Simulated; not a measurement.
# Calculated records

**The Zr2NOS MXene bilayer (AA) between two gates**

The cell holds 10 atoms: 2 S, 4 Zr, 2 N and 2 O. Its edges and angles: a = 3.302 Å, b = 3.302 Å, c = 56.615 Å, α = 90.0°, β = 90.0°, γ = 120.0°. Regions: layer 1: Zr2NOS MXene, 5 atoms (1 S, 2 Zr, 1 N and 1 O); layer 2: Zr2NOS MXene, 5 atoms (1 S, 2 Zr, 1 N and 1 O). Vacuum lies along c.

| Item | Value |
| --- | --- |
| method | plane-wave DFT, LDA, built-in PAW (and 1 further level or step) |
| program | unnamed code |
| settings of one run | cutoff 420 eV, 30×30×1 k-mesh, Fermi-Dirac occupations, smearing width 0.05 eV, 2 layers, stack Zr2NOS MXene bilayer (AA), gates two, opposite, displacement field 0, PAW set soft 2, distance from the layer to a gate 4 Å |
| cost | 8 runs, 25 min in all on 4 threads of Arm Neoverse V2, shared host (the runs of this entry) |
| notes | The program’s warnings: xc potential rough in thin density. The first relaxation ran with spin and lost its moment, and the later runs have none; other magnetic states were not tried. Spin-orbit coupling is left out. The MXene’s terminations sit over the metal atoms of its far layer; the site over carbon or nitrogen, which some compounds prefer, was not run. |
| gap with uncharged gates | none |
| electrostatic distance between the gates | 6.65 Å |
| geometric distance between the gates | 20.4 Å |
| gap at 4.34 V/nm | none |

The stack has no gap, with or without a field of 4.3 V/nm. The layers screen the field: the voltage is that of a vacuum gap 13.8 Å narrower than the real distance.

[Hosts, paths, dates, database ids (printed as entryN), source tags and the programs' standing remarks are cut or masked in the printed files.]

[Maps of the electrostatic potential energy from the program leave out the sawtooth potential of an applied field or a dipole correction, so their vacuum need not be flat; planar profiles and work functions include it.]
